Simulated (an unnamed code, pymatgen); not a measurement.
**Powder pattern of MgPbO2**

```cif
data_sample
_cell_length_a 3.27718
_cell_length_b 3.27718
_cell_length_c 17.03186
_cell_angle_alpha 90.0000
_cell_angle_beta 90.0000
_cell_angle_gamma 120.0000
_space_group_name_H-M_alt 'R-3m'
_space_group_IT_number 166
loop_
_space_group_symop_operation_xyz
  'x,y,z'
  '-x,-y,-z'
  '-y,x-y,z'
  'y,-x+y,-z'
  '-x+y,-x,z'
  'x-y,x,-z'
  'y,x,-z'
  '-y,-x,z'
  'x-y,-y,-z'
  '-x+y,y,z'
  '-x,-x+y,-z'
  'x,x-y,z'
  'x+666667/1000000,y+333333/1000000,z+333333/1000000'
  '-x+666667/1000000,-y+333333/1000000,-z+333333/1000000'
  '-y+666667/1000000,x-y+333333/1000000,z+333333/1000000'
  'y+666667/1000000,-x+y+333333/1000000,-z+333333/1000000'
  '-x+y+666667/1000000,-x+333333/1000000,z+333333/1000000'
  'x-y+666667/1000000,x+333333/1000000,-z+333333/1000000'
  'y+666667/1000000,x+333333/1000000,-z+333333/1000000'
  '-y+666667/1000000,-x+333333/1000000,z+333333/1000000'
  'x-y+666667/1000000,-y+333333/1000000,-z+333333/1000000'
  '-x+y+666667/1000000,y+333333/1000000,z+333333/1000000'
  '-x+666667/1000000,-x+y+333333/1000000,-z+333333/1000000'
  'x+666667/1000000,x-y+333333/1000000,z+333333/1000000'
  'x+333333/1000000,y+666667/1000000,z+666667/1000000'
  '-x+333333/1000000,-y+666667/1000000,-z+666667/1000000'
  '-y+333333/1000000,x-y+666667/1000000,z+666667/1000000'
  'y+333333/1000000,-x+y+666667/1000000,-z+666667/1000000'
  '-x+y+333333/1000000,-x+666667/1000000,z+666667/1000000'
  'x-y+333333/1000000,x+666667/1000000,-z+666667/1000000'
  'y+333333/1000000,x+666667/1000000,-z+666667/1000000'
  '-y+333333/1000000,-x+666667/1000000,z+666667/1000000'
  'x-y+333333/1000000,-y+666667/1000000,-z+666667/1000000'
  '-x+y+333333/1000000,y+666667/1000000,z+666667/1000000'
  '-x+333333/1000000,-x+y+666667/1000000,-z+666667/1000000'
  'x+333333/1000000,x-y+666667/1000000,z+666667/1000000'
loop_
_atom_site_label
_atom_site_type_symbol
_atom_site_fract_x
_atom_site_fract_y
_atom_site_fract_z
_atom_site_occupancy
  Pb1 Pb 0.666667 0.333333 0.833333 1
  Mg1 Mg 0.000000 0.000000 0.000000 1
  O1 O 0.000000 0.000000 0.73179 1
```

The structure is made up (other elements in a known structure type) and was relaxed with DFT (PBEsol) in that symmetry; it need not be stable.

Q: Which lines appear with Cr Kα (mean) X-rays, λ = 2.291 Å between 5° and 80°, and how strong are they (all lines; isotropic B of 0.97 Å² (Pb), 1.55 Å² (Mg) and 2.01 Å² (O))?

| 2θ (°) | d (Å) | I | hkl |
| --- | --- | --- | --- |
| 23.281 | 5.6773 | 100.0 | 003 |
| 47.599 | 2.8386 | 26.1 | 006 |
| 48.306 | 2.7995 | 60.2 | 101 |
| 50.357 | 2.6925 | 62.8 | 012 |
| 58.032 | 2.3616 | 70.8 | 104 |
| 63.383 | 2.1805 | 31.9 | 015 |
| 74.502 | 1.8924 | 7.3 | 009 |
| 76.650 | 1.8472 | 12.8 | 107 |

The strongest lines are 003 at 23.28°, 104 at 58.03° and 012 at 50.36°. These are simulated lines (pymatgen; kinematic powder X-ray diffraction, neutral independent atoms without anomalous dispersion, Lorentz-polarisation factor of an unpolarised beam without monochromator). In this Laue class inequivalent planes fall at the same angle; a line is named by one strong member, which may differ between radiations.

Intensity goes as |F|² × multiplicity × Lorentz-polarisation factor, with F = Σ f exp(−B s²) × Σ exp 2πi(hx + ky + lz) over the elements, s = sin θ/λ (f in electrons):

| hkl | s (Å⁻¹) | Pb: f·T × phase sum | Mg: f·T × phase sum | O: f·T × phase sum | abs F | m | LP | I |
| --- | --- | --- | --- | --- | --- | --- | --- | --- |
| 003 | 0.088 | 77.87 × (-3.00) | 10.60 × (3.00) | 7.29 × (2.02) | 187.1 | 2 | 46.2 | 100.0 |
| 015 | 0.229 | 63.84 × (-3.00) | 7.68 × (3.00) | 4.62 × (-3.25) | 183.5 | 6 | 5.1 | 31.9 |
| 107 | 0.271 | 59.50 × (-3.00) | 6.95 × (3.00) | 3.89 × (4.31) | 140.9 | 6 | 3.5 | 12.8 |

For 003, |F| is 61 % of what all atoms in phase would give; for 107 it is 63 %.

Q: Which lines appear with neutrons of λ = 2.0775 Å between 0° and 90°, and how strong are they (lines of intensity 0.1 or more; no thermal factor)?

```
2θ (°)   d (Å)      I  hkl
42.930  2.8386    2.5  006
43.560  2.7995    6.1  101
45.386  2.6925    2.4  012
52.189  2.3616  100.0  104
56.900  2.1805   14.6  015
66.583  1.8924    7.1  009
68.434  1.8472    1.9  107
75.168  1.7031   44.4  018
78.681  1.6386   61.3  110
```

The strongest lines are 104 at 52.19°, 110 at 78.68° and 018 at 75.17°. These are simulated lines (pymatgen; kinematic powder neutron diffraction, constant wavelength, bound coherent scattering lengths of natural elements, Lorentz factor 1/(sin² θ cos θ), nuclear scattering alone). In this Laue class inequivalent planes fall at the same angle; a line is named by one strong member, which may differ between radiations.

Scattering powers: Pb Z = 82, b = 9.405 fm, Mg Z = 12, b = 5.375 fm and O Z = 8, b = 5.803 fm.

Wall times of the underlying runs (MgPbO2), all on 4 threads of Arm Neoverse V2, shared host:

| program | run | level | atoms | k-mesh | cutoff | wall time |
| --- | --- | --- | --- | --- | --- | --- |
| pymatgen | X-ray powder pattern | – | – | – | – | 1.1 s |
| pymatgen | neutron powder pattern | – | – | – | – | 1.3 s |
| unnamed code | cell relaxation | PBEsol | 4 | 9×9×9 | 420 eV | 8.9 s |

[Logs are printed without paths, hosts, clocks, repeated set-up lines and the standing remarks that a program may print on its own settings, such as how far it seeks lower states.]

[A formula made up here can match a known compound.]
